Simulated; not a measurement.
# CaGeBH (built on the sites of a database entry of CaGaGeH): phonons up a ladder of methods, part 3 of 3

Aim: how much do the phonons of CaGeBH (built on the sites of a database entry of CaGaGeH) hang on the functional and the potentials, and what does each cost?

DFT PBEsol, scalar-relativistic, plane waves, PAW (the session's first sound run).

So far, highest optical mode at the zone centre (no LO-TO term) (cm⁻¹): step 5 (phonons at this level, cutoff 420 eV, k-mesh 9×9×8, PBEsol, PAW) 1942; step 9 (phonons at this level, cutoff 420 eV, k-mesh 9×9×8 (run 3), PBE, PAW) 1957; step 11 (phonons at this level, cutoff 250 eV, k-mesh 9×9×8, PBEsol) 1911; step 13 (phonons at this level, cutoff 500 eV, k-mesh 9×9×8, r2SCAN+rVV10, PAW) 1997; step 15 (phonons at this level, cutoff 500 eV, k-mesh 9×9×8 (run 2), r2SCAN, PAW) 2000.

The structure was built from a prototype and need not be the compound's stable phase.

In doubt: the program warns that the response may not be converged on this k-mesh (steps 5, 7, 9, 11, 15), which bears on the force constants and all frequencies.

## Step 16: Relaxation at the next level, cutoff 1116 eV, k-mesh 6×6×6

B3LYP is a hybrid fitted on molecules; it is tried here to see how it carries over to a solid. Norm-conserving potentials are used, which need a higher cutoff. The cell is relaxed at this level first, starting from the base cell; the level goes from PBEsol, PAW to B3LYP, NC, with a 6×6×6 k mesh and a cutoff of 1116 eV. More than one thing changes, so a shift can't be laid on one alone.

This step: DFT B3LYP, scalar-relativistic, plane waves, norm-conserving pseudopotentials.

input.yaml reads:

```yaml
crystal:
  lattice:
    - [3.6570500959, 2.644e-06, 0.0]
    - [-1.8285273377, 3.1670969639, 0.0]
    - [0.0, 0.0, 4.4953398932]
  atoms:
    - { symbol: Ca, position: [0.3333333333, 0.6666666667, -0.0175008999] }
    - { symbol: B, position: [0.0, 0.0, 0.5951904029] }
    - { symbol: Ge, position: [0.6666666667, 0.3333333333, 0.4618869984] }
    - { symbol: H, position: [0.0, 0.0, 0.8792234987] }
kpoints:
  mp_grid: { grid: [6, 6, 6] }
hamiltonian:
  xc: b3lyp
  pseudopotentials: { kind: nc }
scf:
  occupations: { method: fixed }
output:
  forces: true
  stress: true
  eigenvalues: true
relax:
  adjacent_minimum: "off"
  f_tol: 0.001
  max_steps: 60
  cell: { stress_tol: 0.01 }
```

Command:

```
dft run input.yaml --threads 8 --pin off --max-ram 14336MiB --backend cpu --events-out ev --progress --plain --runs-dir out
```

The job ended after 12 min (8 threads of Arm Neoverse V2, shared host; peak memory 7.2 GiB).

The volume is 13.67 Å³/atom, +5.0 % against the base level.

## Step 17: Phonons at this level, cutoff 1116 eV, k-mesh 6×6×6

input.yaml, the sections that differ from step 16:

```yaml
crystal:
  lattice:
    - [3.696653139, 2.6726e-06, 0.0]
    - [-1.8483288841, 3.201394191, 0.0]
    - [0.0, 0.0, 4.619651527]
  atoms:
    - { symbol: Ca, position: [0.3333333333, 0.6666666667, -0.0131972959] }
    - { symbol: B, position: [0.0, 0.0, 0.5977741368] }
    - { symbol: Ge, position: [0.6666666667, 0.3333333333, 0.463692042] }
    - { symbol: H, position: [0.0, 0.0, 0.8705311172] }
output:
  eigenvalues: true
phonons:
  method: fd
  supercell: [1, 1, 1]
# kpoints, hamiltonian, scf: as in step 16
# relax: removed
```

Run time: 20 min. Hardware: 8 threads; peak memory 13 GiB.

Without the LO-TO term. Patterns of degenerate modes are one choice out of their space. Modes at Γ, with each element's share of the kinetic energy:

| mode | frequency (cm⁻¹) | symmetry | Ca % | B % | Ge % | H % |
| --- | --- | --- | --- | --- | --- | --- |
| 1 | 0.0 | acoustic | 32 | 9 | 58 | 1 |
| 2 | 0.0 | acoustic | 32 | 9 | 58 | 1 |
| 3 | 0.0 | acoustic | 32 | 9 | 58 | 1 |
| 4 | 182.3 | E | 67 | 1 | 32 | 0 |
| 5 | 182.3 | E | 67 | 1 | 32 | 0 |
| 6 | 197.1 | A1 | 68 | 5 | 27 | 0 |
| 7 | 434.2 | A1 | 0 | 79 | 15 | 6 |
| 8 | 520.0 | E | 1 | 89 | 10 | 1 |
| 9 | 520.0 | E | 1 | 89 | 10 | 1 |
| 10 | 1110.3 | E | 1 | 1 | 0 | 98 |
| 11 | 1110.3 | E | 1 | 1 | 0 | 98 |
| 12 | 2009.9 | A1 | 0 | 7 | 0 | 93 |

The highest optical mode at the zone centre (no LO-TO term) is 2009.9 cm⁻¹, +68.0 cm⁻¹ against the base run, at a volume +5.0 % from the base. Acoustic zeros apart, the lowest mode solved is real, 182 cm⁻¹.

## Step 18: Side by side

Times are for 8 threads of Arm Neoverse V2, shared host. Results by setting:

| no. | level | highest optical mode at the zone centre (no LO-TO term) (cm⁻¹) | volume per atom (Å³) | lowest optical zone-centre mode (cm⁻¹) | time | memory (GiB) |
| --- | --- | --- | --- | --- | --- | --- |
| 1 | PBEsol, PAW | 1942 | 13.02 | 197.9 | 44 s | 1.3 |
| 2 | LDA, PAW | 1968 | 12.55 | 205.2 | 40 s | 1.2 |
| 3 | PBE, PAW | 1957 | 13.57 | 186.8 | 44 s | 1.3 |
| 4 | PBEsol, PAW, 250 eV | 1911 | 12.97 | 204.2 | 61 s | 1.5 |
| 5 | r2SCAN+rVV10, PAW | 1997 | 13.24 | 199.5 | 39 s | 0.93 |
| 6 | r2SCAN, PAW | 2000 | 13.38 | 195.5 | 2.6 min | 2.3 |
| 7 | B3LYP, NC | 2010 | 13.67 | 182.3 | 20 min | 13 |

## Step 19: The ladder

All rungs together, with their cost.

Cost is the CPU time of the rung's last relaxation and its phonon run, which differ in method or in what they compute, so the costs are not like for like. Ladder, by row:

| level | volume (Å³/atom) | gap on mesh (eV) | highest optical mode at Γ (cm⁻¹) | lowest solved mode, acoustic zeros apart (cm⁻¹) | highest frequency (cm⁻¹) | zero-point energy (eV/cell) | mean ε∞ | core-minutes |
| --- | --- | --- | --- | --- | --- | --- | --- | --- |
| PBEsol, PAW | 13.02 | 0.706 | 1942 | 197.9 | – | – | 12.28 | 5.7 |
| LDA, PAW | 12.55 | 0.583 | 1968 | 205.2 | – | – | 12.47 | 5.9 |
| PBE, PAW | 13.57 | 0.955 | 1957 | 186.8 | – | – | 11.89 | 6.8 |
| PBEsol, PAW, 250 eV | 12.97 | 0.625 | 1911 | 204.2 | – | – | 12.41 | 9.8 |
| r2SCAN+rVV10, PAW | 13.24 | 1.076 | 1997 | 199.5 | – | – | – | 7.5 |
| r2SCAN, PAW | 13.38 | 1.142 | 2000 | 195.5 | – | – | 10.72 | 21.7 |
| B3LYP, NC | 13.67 | 2.18 | 2010 | 182.3 | – | – | – | 235.5 |

## Step 20: Outcome

```json
{"highest optical mode at the zone centre (no LO-TO term), PBEsol, PAW": "1942 cm⁻¹", "highest optical mode at the zone centre (no LO-TO term), LDA, PAW": "1968 cm⁻¹", "highest optical mode at the zone centre (no LO-TO term), PBE, PAW": "1957 cm⁻¹", "highest optical mode at the zone centre (no LO-TO term), PBEsol, PAW, 250 eV": "1911 cm⁻¹", "highest optical mode at the zone centre (no LO-TO term), r2SCAN+rVV10, PAW": "1997 cm⁻¹", "highest optical mode at the zone centre (no LO-TO term), r2SCAN, PAW": "2000 cm⁻¹", "highest optical mode at the zone centre (no LO-TO term), B3LYP, NC": "2010 cm⁻¹"}
```

In words: Across the rungs the highest optical mode at the zone centre (no LO-TO term) spans 1911 cm⁻¹ (PBEsol, PAW, 250 eV) to 2010 cm⁻¹ (B3LYP, NC), a spread of 5.1 % of the base value, while the cell spans 12.55 (LDA, PAW) to 13.67 Å³/atom (B3LYP, NC). The phonon runs cost from 4.7 min (LDA, PAW) to 2.4 h (B3LYP, NC) of CPU time. The rungs differ in method, mesh or in what they compute (field response, Raman tensors), so these times are not like for like. The lowest optical mode at Γ spans 182 cm⁻¹ (B3LYP, NC) to 205 cm⁻¹ (LDA, PAW). Each level has its own relaxed cell, and hybrids run on coarser k meshes. With the field response the log warns that the k mesh is coarse for the force constants too, so the frequencies may not be converged. The program warns that a cutoff lies under the one recommended for the potentials. The starting cell was built on a prototype and not taken from a measurement, so the phase need not exist. These are harmonic frequencies at zero temperature: anharmonic shifts, linewidths and thermal expansion are left out.

[Logs are printed without paths, hosts, clocks, repeated set-up lines and the standing remarks that a program may print on its own settings, such as how far it seeks lower states.]

[Hosts, paths, dates, database ids (printed as entryN), source tags and the programs' standing remarks are cut or masked in the printed files.]
